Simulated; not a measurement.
**Dielectric response of MgF2 (110) films**

Aim: the electronic and static ε of rutile MgF2 (110) from films of several thicknesses in a field.

Program: an electronic-structure code. Level of theory: plane-wave DFT, PBE, built-in PAW (set soft_1); PAW set soft_1, in the first sound run; inputs show where later runs differ. Results are calculated unless marked as measured.

## Step 1: Starting point

The cell holds 12 atoms: 8 F and 4 Mg. Its edges and angles: a = 3.052 Å, b = 6.541 Å, c = 23.847 Å, α = 90.0°, β = 90.0°, γ = 90.0°. It derives from MgF2 (rutile MgF2). Vacuum lies along c.

Structure file:

```cif
data_structure
_symmetry_space_group_name_H-M 'P 1'
_symmetry_Int_Tables_number 1
_cell_length_a 3.0520
_cell_length_b 6.5407
_cell_length_c 23.8474
_cell_angle_alpha 90.000
_cell_angle_beta 90.000
_cell_angle_gamma 90.000
_cell_volume 476.05
loop_
_atom_site_label
_atom_site_type_symbol
_atom_site_fract_x
_atom_site_fract_y
_atom_site_fract_z
_atom_site_occupancy
F1 F 0.00000 0.50000 0.37740 1
Mg2 Mg 0.00000 0.00000 0.43143 1
Mg3 Mg 0.50000 0.50000 0.43143 1
F4 F 0.50000 0.80300 0.43143 1
F5 F 0.50000 0.19700 0.43143 1
F6 F 0.00000 0.50000 0.48546 1
F7 F 0.00000 0.00000 0.51454 1
Mg8 Mg 0.00000 0.50000 0.56857 1
Mg9 Mg 0.50000 0.00000 0.56857 1
F10 F 0.50000 0.30300 0.56857 1
F11 F 0.50000 0.69700 0.56857 1
F12 F 0.00000 0.00000 0.62260 1
```

## Step 2: Relaxation, 12 atoms, units 2

The structure is relaxed first, because levels and dipoles at a surface follow the positions of the outer atoms.

The input, input.yaml:

```yaml
crystal:
  lattice:
    - [3.052, 0.0, 0.0]
    - [0.0, 6.54073773, 0.0]
    - [0.0, 0.0, 23.847419527]
  atoms:
    - { symbol: F, position: [0.0, 0.5, 0.3773993236] }
    - { symbol: Mg, position: [0.0, 0.0, 0.4314313891] }
    - { symbol: Mg, position: [0.5, 0.5, 0.4314313891] }
    - { symbol: F, position: [0.5, 0.803, 0.4314313891] }
    - { symbol: F, position: [0.5, 0.197, 0.4314313891] }
    - { symbol: F, position: [0.0, 0.5, 0.4854634545] }
    - { symbol: F, position: [0.0, 0.0, 0.5145365455] }
    - { symbol: Mg, position: [0.0, 0.5, 0.5685686109] }
    - { symbol: Mg, position: [0.5, 0.0, 0.5685686109] }
    - { symbol: F, position: [0.5, 0.303, 0.5685686109] }
    - { symbol: F, position: [0.5, 0.697, 0.5685686109] }
    - { symbol: F, position: [0.0, 0.0, 0.6226006764] }
kpoints:
  mp_grid: { grid: [8, 4, 1] }
hamiltonian:
  xc: pbe
  pseudopotentials: { kind: paw, paw: { folder: soft_1 } }
scf:
  occupations: { method: fixed }
  convergence: { dr2_threshold: 1.0e-09 }
efield:
  axis: 3
  dipole_correction: true
  ramp_position: 0.97
  ramp_width: 0.06
relax:
  f_tol: 0.003
  max_steps: 100
output:
  eigenvalues: true
  write_potential: true
  write_density: true
  volumetric_format: npy
```

On the command line:

```bash
$ dft run input.yaml --threads 4 --pin off --max-ram 8192MiB --backend cpu --events-out ev --progress --plain --runs-dir out
```

Numbers of over 12 decimals in the logs are rounded to 6 here.

The program printed:

```text
Engine: dft, aarch64-unknown-linux-gnu
Pseudopotentials: kind: paw
Pseudopotential: F, paw, valence charge 7, recommended cutoff 420 eV (normal), soft_1/F.paw
Pseudopotential: Mg, paw, valence charge 10, recommended cutoff 420 eV (normal), soft_1/Mg.paw
Functional definition: PBE
  parameter kappa = 0.804
  parameter beta = 0.066725
  exchange = pbe_x(kappa = kappa, mu = beta*pi^2/3)
  correlation = pbe_c(beta = beta)
Crystal: 12 atoms, lattice volume = 476.050 Å³
Basis set: ecut = 420 eV, 9229 PW (Γ), exchange–correlation on 48×90×320 points (8 copies of the dense FFT grid, shifted against one another)
Bands: 60, of which v1, the nominal top of the filled ones, is band 48 counted from 1 (47 counted from 0)
Symmetry: 4 space group operations
k-points: 15 of 32
Non-local potential: F, projectors of the file, l = 0: 2, l = 1: 2, l = 2: 1
Non-local potential: Mg, projectors of the file, l = 0: 3, l = 1: 2, l = 2: 1
PAW form: soft (Blöchl's): semilocal exchange-correlation on the pseudo side does not see the compensation charge
PAW one-centre angular grid: F, 110 points (default); XC on 64 Gauss nodes
PAW one-centre angular grid: Mg, 110 points (default); XC on 64 Gauss nodes
Initial density: superposition of atomic densities (neutral atoms: chi_scale 0, normalization atom)
Initial wavefunctions: pseudopotential atomic-orbital guess
Functional: x = pbe(κ = 0.804, μ = 0.219515), c = pbe(β = 0.066725)
SCF iter   1: F=—  HF=-14186.709645 eV  |F-HF|=—  |Δ(HF+E_count)|=         —  Δρ=6.79e-2  dr2=2.07e1  ethr=3.10e-3  p=0.000 e·Å  D=4.64e-14 V/Å  ΔV_dip=-0.00 eV  dr2_dipole=2.74e-13  V_vac-E_F(+/−)=12.72/12.72 eV  ⟨swp⟩=5.5  Hψ=3062  notcnv=0  defer=147
efield: sawtooth ramp at fractional position 0.9700 (set: `efield.ramp_position`, or a place that a band, a saddle search or an elastic batch's reference lends), width 0.0600; the density the first Hamiltonian is built on has a dipole p = 0.000 e·Å; the dipole correction subtracts the counter field D = 4.64e-14 V/Å, which shifts the + side's vacuum level by -0.00 eV against the − side's; the planar-averaged density in the ramp window peaks in size at 7.6e-6 e/Å³
preconditioner: auto → Resta (q_TF=auto, 2.089 Å⁻¹)  ε∞=1.5  [insulator: Δε(μ)=8.499 eV  Ē_g=19.385 eV  n_scr=64 (ndim 8)  ℏωp=13.6 eV  f_vac=0.673  ε∞_Penn≈1.5  vacuum switching on, ρ_ref=2.7e-2 e/Å³]
SCF iter   2: F=—  HF=-14180.586615 eV  |F-HF|=—  |Δ(HF+E_count)|=    6.12e0  Δρ=3.23e-2  dr2=1.80e0  ethr=3.10e-3  p=0.000 e·Å  D=1.22e-5 V/Å  ΔV_dip=-0.00 eV  dr2_dipole=9.51e-10  V_vac-E_F(+/−)=8.50/8.50 eV  ⟨swp⟩=3.7  Hψ=2006  notcnv=0  defer=148  κ⁻¹=1.0e0(r=1)
SCF iter   3: F=—  HF=-14180.201000 eV  |F-HF|=—  |Δ(HF+E_count)|=   3.86e-1  Δρ=9.34e-3  dr2=3.41e-1  ethr=1.88e-3  p=0.000 e·Å  D=6.53e-6 V/Å  ΔV_dip=-0.00 eV  dr2_dipole=2.96e-11  V_vac-E_F(+/−)=8.85/8.85 eV  ⟨swp⟩=2.0  Hψ=1455  notcnv=0  defer=150
density mixer auto → msr1: gapped (density of states about μ 0.00 of a free-electron gas's, 64 screened modes)
SCF iter   4: F=—  HF=-14180.191562 eV  |F-HF|=—  |Δ(HF+E_count)|=   9.44e-3  Δρ=2.03e-3  dr2=1.30e-2  ethr=3.56e-4  p=0.000 e·Å  D=7.48e-6 V/Å  ΔV_dip=-0.00 eV  dr2_dipole=4.69e-10  V_vac-E_F(+/−)=8.10/8.10 eV  ⟨swp⟩=3.0  Hψ=1209  notcnv=0  defer=150
SCF iter   5: F=—  HF=-14180.189969 eV  |F-HF|=—  |Δ(HF+E_count)|=   1.59e-3  Δρ=7.06e-4  dr2=1.15e-3  ethr=1.35e-5  p=0.000 e·Å  D=2.53e-6 V/Å  ΔV_dip=-0.00 eV  dr2_dipole=1.24e-11  V_vac-E_F(+/−)=8.19/8.19 eV  ⟨swp⟩=2.0  Hψ=1455  notcnv=0  defer=150
SCF iter   6: F=—  HF=-14180.190605 eV  |F-HF|=—  |Δ(HF+E_count)|=   6.35e-4  Δρ=2.05e-4  dr2=1.18e-4  ethr=1.20e-6  p=0.000 e·Å  D=2.73e-7 V/Å  ΔV_dip=-0.00 eV  dr2_dipole=6.94e-12  V_vac-E_F(+/−)=8.22/8.22 eV  ⟨swp⟩=3.0  Hψ=1210  notcnv=0  defer=150
SCF iter   7: F=—  HF=-14180.190645 eV  |F-HF|=—  |Δ(HF+E_count)|=   4.04e-5  Δρ=6.26e-5  dr2=9.36e-6  ethr=1.23e-7  p=-0.000 e·Å  D=-1.13e-6 V/Å  ΔV_dip=0.00 eV  dr2_dipole=2.15e-11  V_vac-E_F(+/−)=8.21/8.21 eV  ⟨swp⟩=2.0  Hψ=1275  notcnv=0  defer=150
SCF iter   8: F=—  HF=-14180.190644 eV  |F-HF|=—  |Δ(HF+E_count)|=   7.88e-7  Δρ=1.96e-5  dr2=1.06e-6  ethr=9.75e-9  p=0.000 e·Å  D=1.83e-7 V/Å  ΔV_dip=-0.00 eV  dr2_dipole=1.78e-12  V_vac-E_F(+/−)=8.21/8.21 eV  ⟨swp⟩=2.0  Hψ=1267  notcnv=0  defer=147
SCF iter   9: F=—  HF=-14180.190646 eV  |F-HF|=—  |Δ(HF+E_count)|=   2.03e-6  Δρ=3.46e-6  dr2=2.40e-8  ethr=1.11e-9  p=-0.000 e·Å  D=-1.39e-7 V/Å  ΔV_dip=0.00 eV  dr2_dipole=4.71e-14  V_vac-E_F(+/−)=8.21/8.21 eV  ⟨swp⟩=2.0  Hψ=1267  notcnv=0  defer=132
SCF iter  10: F=—  HF=-14180.190646 eV  |F-HF|=—  |Δ(HF+E_count)|=   4.08e-8  Δρ=7.21e-7  dr2=1.38e-9  ethr=2.50e-11  p=0.000 e·Å  D=5.18e-9 V/Å  ΔV_dip=-0.00 eV  dr2_dipole=8.33e-14  V_vac-E_F(+/−)=8.21/8.21 eV  ⟨swp⟩=2.2  Hψ=1576  notcnv=0  defer=133
iter 11 did not close the SCF: its close was put off until two iterations running show no level that it waits for move by more than its bar (scf_convergence_deferred on its scf_iter line)
SCF iter  11: F=-14180.190646 eV  HF=-14180.190646 eV  |F-HF|=2.71e-10  |Δ(HF+E_count)|=   1.42e-9  Δρ=3.76e-7  dr2=4.01e-10  ethr=1.04e-12  p=-0.000 e·Å  D=-1.60e-7 V/Å  ΔV_dip=0.00 eV  dr2_dipole=8.44e-13  V_vac-E_F(+/−)=8.21/8.21 eV  ⟨swp⟩=24.1  Hψ=7624  notcnv=0
iter 12 did not close the SCF: its close was put off until two iterations running show no level that it waits for move by more than its bar (scf_convergence_deferred on its scf_iter line)
SCF iter  12: F=-14180.190646 eV  HF=-14180.190646 eV  |F-HF|=1.02e-10  |Δ(HF+E_count)|=  4.91e-11  Δρ=6.56e-8  dr2=1.18e-11  ethr=1.00e-12  p=0.000 e·Å  D=5.19e-8 V/Å  ΔV_dip=-0.00 eV  dr2_dipole=2.98e-14  V_vac-E_F(+/−)=8.21/8.21 eV  ⟨swp⟩=6.9  Hψ=5019  notcnv=0
SCF iter  13: F=-14180.190646 eV  HF=-14180.190646 eV  |F-HF|=1.27e-11  |Δ(HF+E_count)|=  4.00e-11  Δρ=1.45e-8  dr2=6.02e-13  ethr=1.00e-12  p=0.000 e·Å  D=6.16e-9 V/Å  ΔV_dip=-0.00 eV  dr2_dipole=2.67e-16  V_vac-E_F(+/−)=8.21/8.21 eV  ⟨swp⟩=6.3  Hψ=4225  notcnv=0
SCF 1 converged in 13 iterations: F = -14180.190646 eV  dr2 = 6.02e-13
  greatest PAW one-centre occupation: 1.000 electrons in one spin orbital (limit 2), on the Mg atom at site 8 (counted from 0), in its partial waves of l = 0
relax step   1: F+E_penalty+E_count = -14180.19064646 eV  Δ(F+E_penalty+E_count) = +0.000e0 eV  max|allowed force component| = 1.482e0 eV/Å  Δτ_max = 0.0000 Å  (13 SCF iters, accepted)
Initial density: handed on by an earlier stage of this run
Initial wavefunctions: those handed on with the density
[...]
relax step   5: F+E_penalty+E_count = -14180.87906522 eV  Δ(F+E_penalty+E_count) = -5.646e-4 eV  max|allowed force component| = 2.302e-2 eV/Å  Δτ_max = 0.0102 Å  (8 SCF iters, accepted)
[...]
relax step   6: F+E_penalty+E_count = -14180.87910849 eV  Δ(F+E_penalty+E_count) = -4.327e-5 eV  max|allowed force component| = 7.671e-3 eV/Å  Δτ_max = 0.0017 Å  (8 SCF iters, accepted)
SCF iter   1: F=—  HF=-14180.879121 eV  |F-HF|=—  |Δ(HF+E_count)|=         —  Δρ=2.82e-5  dr2=7.59e-6  ethr=8.93e-8  p=0.000 e·Å  D=8.17e-10 V/Å  ΔV_dip=-0.00 eV  dr2_dipole=3.77e-14  V_vac-E_F(+/−)=9.19/9.19 eV  ⟨swp⟩=2.0  Hψ=1575  notcnv=0  defer=146
efield: sawtooth ramp at fractional position 0.9700 (set: `efield.ramp_position`, or a place that a band, a saddle search or an elastic batch's reference lends), width 0.0600; the density the first Hamiltonian is built on has a dipole p = 0.000 e·Å; the dipole correction subtracts the counter field D = 8.17e-10 V/Å, which shifts the + side's vacuum level by -0.00 eV against the − side's; the planar-averaged density in the ramp window peaks in size at 2.9e-6 e/Å³
preconditioner: auto → Resta (q_TF=auto, 2.089 Å⁻¹)  ε∞=1.6  [insulator: Δε(μ)=6.069 eV  Ē_g=17.124 eV  n_scr=64 (ndim 8)  ℏωp=13.6 eV  f_vac=0.693  ε∞_Penn≈1.6  vacuum switching on, ρ_ref=2.1e-2 e/Å³]
SCF iter   2: F=—  HF=-14180.879115 eV  |F-HF|=—  |Δ(HF+E_count)|=   5.78e-6  Δρ=1.47e-5  dr2=1.28e-6  ethr=7.91e-9  p=-0.000 e·Å  D=-4.01e-8 V/Å  ΔV_dip=0.00 eV  dr2_dipole=4.82e-15  V_vac-E_F(+/−)=9.19/9.19 eV  ⟨swp⟩=2.0  Hψ=1293  notcnv=0  defer=99  κ⁻¹=1.0e0(r=1)
density mixer auto → broyden: gapped, where msr1 would fit the directions that read negative (density of states about μ 0.00 of a free-electron gas's, 64 screened modes)
SCF iter   3: F=—  HF=-14180.879115 eV  |F-HF|=—  |Δ(HF+E_count)|=   2.63e-7  Δρ=5.60e-6  dr2=9.64e-8  ethr=1.33e-9  p=-0.000 e·Å  D=-6.13e-8 V/Å  ΔV_dip=0.00 eV  dr2_dipole=1.80e-15  V_vac-E_F(+/−)=9.19/9.19 eV  ⟨swp⟩=2.0  Hψ=1169  notcnv=0  defer=99  κ⁻¹=1.2e-1(r=2)
SCF iter   4: F=—  HF=-14180.879115 eV  |F-HF|=—  |Δ(HF+E_count)|=   1.94e-8  Δρ=2.65e-6  dr2=1.81e-8  ethr=1.00e-10  p=-0.000 e·Å  D=-7.34e-8 V/Å  ΔV_dip=0.00 eV  dr2_dipole=4.09e-16  V_vac-E_F(+/−)=9.19/9.19 eV  ⟨swp⟩=2.0  Hψ=1258  notcnv=0  defer=99  κ⁻¹=5.8e-3(r=3)
iter 5 did not close the SCF: its close was put off until two iterations running show no level that it waits for move by more than its bar (scf_convergence_deferred on its scf_iter line)
SCF iter   5: F=-14180.879115 eV  HF=-14180.879115 eV  |F-HF|=3.11e-10  |Δ(HF+E_count)|=   9.55e-9  Δρ=4.52e-7  dr2=3.30e-10  ethr=1.04e-12  p=-0.000 e·Å  D=-6.59e-8 V/Å  ΔV_dip=0.00 eV  dr2_dipole=2.30e-14  V_vac-E_F(+/−)=9.19/9.19 eV  ⟨swp⟩=12.1  Hψ=6404  notcnv=0  κ⁻¹=1.6e-4(r=4)
iter 6 did not close the SCF: its close was put off until two iterations running show no level that it waits for move by more than its bar (scf_convergence_deferred on its scf_iter line)
SCF iter   6: F=-14180.879115 eV  HF=-14180.879115 eV  |F-HF|=4.73e-11  |Δ(HF+E_count)|=  1.60e-10  Δρ=1.51e-7  dr2=4.61e-11  ethr=1.00e-12  p=-0.000 e·Å  D=-1.53e-8 V/Å  ΔV_dip=0.00 eV  dr2_dipole=1.08e-15  V_vac-E_F(+/−)=9.19/9.19 eV  ⟨swp⟩=6.9  Hψ=5275  notcnv=0  κ⁻¹=3.5e-5(r=5)
SCF iter   7: F=-14180.879115 eV  HF=-14180.879115 eV  |F-HF|=3.64e-11  |Δ(HF+E_count)|=  1.47e-10  Δρ=4.50e-8  dr2=4.78e-12  ethr=1.00e-12  p=0.000 e·Å  D=1.90e-9 V/Å  ΔV_dip=-0.00 eV  dr2_dipole=5.50e-17  V_vac-E_F(+/−)=9.19/9.19 eV  ⟨swp⟩=6.0  Hψ=4396  notcnv=0
SCF 7 converged in 7 iterations: F = -14180.879115 eV  dr2 = 4.78e-12
relax step   7: F+E_penalty+E_count = -14180.87911514 eV  Δ(F+E_penalty+E_count) = -6.647e-6 eV  max|allowed force component| = 4.367e-4 eV/Å  Δτ_max = 0.0008 Å  (7 SCF iters, accepted)
WARN: The output density's exchange-correlation potential varies sharply where the density is thin. Do not read a vacuum level from v_tot or v_xc, or from such a field of the output density. On a cell that repeats whose density bears no net charge and no dipole along the vacuum's axis use v_es (v_loc + v_h of the components); under efield.dipole_correction with no amplitude use v_es + v_field, which holds any externa [...]
SCF converged after 7 iterations
Stability not checked: this state was not tested for a lower state beside it, because the mixer in use, unlike msr1, does not test its closes by its own steps (another_mixer; see scf.mixing.algorithm and scf.lower_state_search)
Free energy (F): -14180.879115 eV
Harris-Foulkes:  -14180.879115 eV  (|F-HF|=3.64e-11)
Internal energy: -14180.879115 eV  (E = F + TS)
E sigma→0 (E₀):  -14180.879115 eV
Fermi energy:    -5.779631 eV
Dipole field:    D = -0.000000 V/Å  (p = -0.000000 e·Å, saw-weighted, corrected)
Work function:   Φ+ = 9.1870 eV   Φ− = 9.1870 eV
Levels:          The Fermi level and band energies are counted from a zero that moves with the ramp; work functions are not
--- Per-component energies (eV) ---
  E_band       = -2464.528503
  E_kinetic    = 1875.462330
  E_local      = -97980.547370  (includes V_loc(G=0)·N_el)
  E_nonlocal   = 1476.150620
  E_hartree    = 46929.020311
  E_xc         = -727.981203
  E_vxc        = -934.229735  (∫ρ·V_xc dr)
  E_paw        = -2845.861918  (= ΣΔE_a)
  E_vpaw       = -759.409572  (= ΣTr[D̂ρ^β])
  E_aug_tail   = 0.004743  (compensation charges beyond the density's cutoff)
  E_efield     = 0.000000  (sawtooth field / dipole correction)
  E_vefield    = 0.000000  (∫n·V_field dr)
  E_ewald      = 37092.873373
  E_smearing   = -0.000000  (= −TS)
  E_closure    = -0.000000  (closes the sum)
  Σ components = -14180.879115   (vs F -14180.879115, Δ=0.00e0)
--- Forces (eV/Å), atoms counted from 1 ---
  atom   1  F     -0.00000000    -0.00000000     0.00007920
  atom   2  Mg     0.00000000     0.00000000    -0.00008813
  atom   3  Mg     0.00000000    -0.00000000    -0.00002832
  atom   4  F     -0.00000000     0.00021342    -0.00007161
  atom   5  F      0.00000000    -0.00021342    -0.00007161
  atom   6  F      0.00000000    -0.00000000    -0.00043665
  atom   7  F     -0.00000000     0.00000000     0.00043670
  atom   8  Mg    -0.00000000    -0.00000000     0.00008811
  atom   9  Mg    -0.00000000    -0.00000000     0.00002829
  atom  10  F     -0.00000000     0.00021340     0.00007164
  atom  11  F      0.00000000    -0.00021340     0.00007164
  atom  12  F      0.00000000     0.00000000    -0.00007921
  max |Σ_I F_I| component: 4.16e-8 eV/Å
--- Band table (eV; the first three rows and the last of 15) ---
  k-point 0: bands = [... 44 lower, -6.1865, -6.1074, -5.8606, -5.8319, 0.2870, 1.2508, 2.7715, 3.4939, ... 8 higher]
  k-point 1: bands = [... 44 lower, -6.1692, -6.1080, -5.8893, -5.8668, 0.6180, 1.4400, 2.9007, 3.0424, ... 8 higher]
  k-point 2: bands = [... 44 lower, -6.1286, -6.1286, -5.9103, -5.9103, 1.3729, 1.3729, 2.5711, 2.5711, ... 8 higher]
  k-point 14: bands = [... 44 lower, -5.9827, -5.9827, -5.7986, -5.7986, 4.4670, 4.4670, 5.4669, 5.4669, ... 8 higher]
--- Relaxed structure (7 steps of the walk, 7 accepted, 0 SCFs on fresh bases) ---
  F+E_penalty+E_count = -14180.87911514 eV   max|allowed force component| = 4.367e-4 eV/Å
  atoms:
    - { symbol: F, position: [3.623189001339122e-18, 0.5, 0.369046] }
    - { symbol: Mg, position: [-3.921394024604789e-18, 0, 0.440472] }
    - { symbol: Mg, position: [0.500000, 0.5, 0.416385] }
    - { symbol: F, position: [0.500000, 0.810888, 0.426753] }
    - { symbol: F, position: [0.500000, 0.189112, 0.426753] }
    - { symbol: F, position: [2.9460984280132354e-18, 0.5, 0.478671] }
    - { symbol: F, position: [-2.9460984433517975e-18, 0, 0.521329] }
    - { symbol: Mg, position: [3.921394018114086e-18, 0.5, 0.559528] }
    - { symbol: Mg, position: [0.500000, 0, 0.583615] }
    - { symbol: F, position: [0.500000, 0.310888, 0.573247] }
    - { symbol: F, position: [0.500000, 0.689112, 0.573247] }
    - { symbol: F, position: [-3.623188965216906e-18, 0, 0.630954] }
```

Wall time 99 s (4 threads of Arm Neoverse V1, shared host); peak memory 1.1 GiB.

Step by step:

```tsv
step	energy less that of the first step (eV)	largest force component (eV/Å)
1	0.0000	1.4823
2	-0.3406	1.4012
3	-0.6657	0.2255
4	-0.6879	0.0298
5	-0.6884	0.0230
6	-0.6885	0.0077
7	-0.6885	0.0004
```

Forces are held to the 4 operations that the run works with; a distortion that breaks them can't arise in this run.

The atoms that moved most (Å):

```tsv
atom	dx	dy	dz	length
Mg3	0.000	0.000	-0.359	0.359
Mg9	0.000	0.000	0.359	0.359
Mg2	0.000	0.000	0.216	0.216
Mg8	0.000	0.000	-0.216	0.216
F1	0.000	0.000	-0.199	0.199
F12	0.000	0.000	0.199	0.199
F7	0.000	0.000	0.162	0.162
F6	0.000	0.000	-0.162	0.162
```

This step gave:

- gap on the k-mesh: 6.067 eV
- dipole along the normal: -1.20e-8 e·Å
- ionisation energy, upper face: 9.187 eV
- electron affinity, upper face: 3.120 eV

Running mean over 3.27 Å of the planar mean; the ramp of the sawtooth is left out. Table of electron's electrostatic potential energy less the highest filled level by z:

```tsv
z (Å)	electron's electrostatic potential energy less the highest filled level (eV)
3.0	9.19
3.5	9.19
4.0	9.19
4.5	9.19
5.0	9.19
5.5	9.19
6.0	9.18
6.5	9.12
7.0	8.74
7.5	7.97
8.0	6.85
8.5	4.40
9.0	1.66
9.5	0.121
10.0	-0.729
10.5	-0.865
11.0	-0.941
11.5	-0.702
12.0	-0.437
12.5	-0.857
13.0	-0.906
13.5	-0.864
14.0	-0.547
14.5	0.494
15.0	2.39
15.5	5.28
16.0	7.29
16.5	8.23
17.0	8.92
17.5	9.15
18.0	9.18
18.5	9.19
19.0	9.19
19.5	9.19
20.0	9.19
20.5	9.19
```

The relaxation took 7 steps and lowered the energy by 0.69 eV; the largest force on the free atoms ends at 4.4e-4 eV/Å.

The gap is 6.07 eV, with the valence edge 9.19 eV and the conduction edge 3.12 eV under the upper vacuum level.

(Continued in part 2 of 6.)

[Logs are printed without paths, hosts, clocks, repeated set-up lines and the standing remarks that a program may print on its own settings, such as how far it seeks lower states.]

[Hosts, paths, dates, database ids (printed as entryN), source tags and the programs' standing remarks are cut or masked in the printed files.]

[Maps of the electrostatic potential energy from the program leave out the sawtooth potential of an applied field or a dipole correction, so their vacuum need not be flat; planar profiles and work functions include it.]
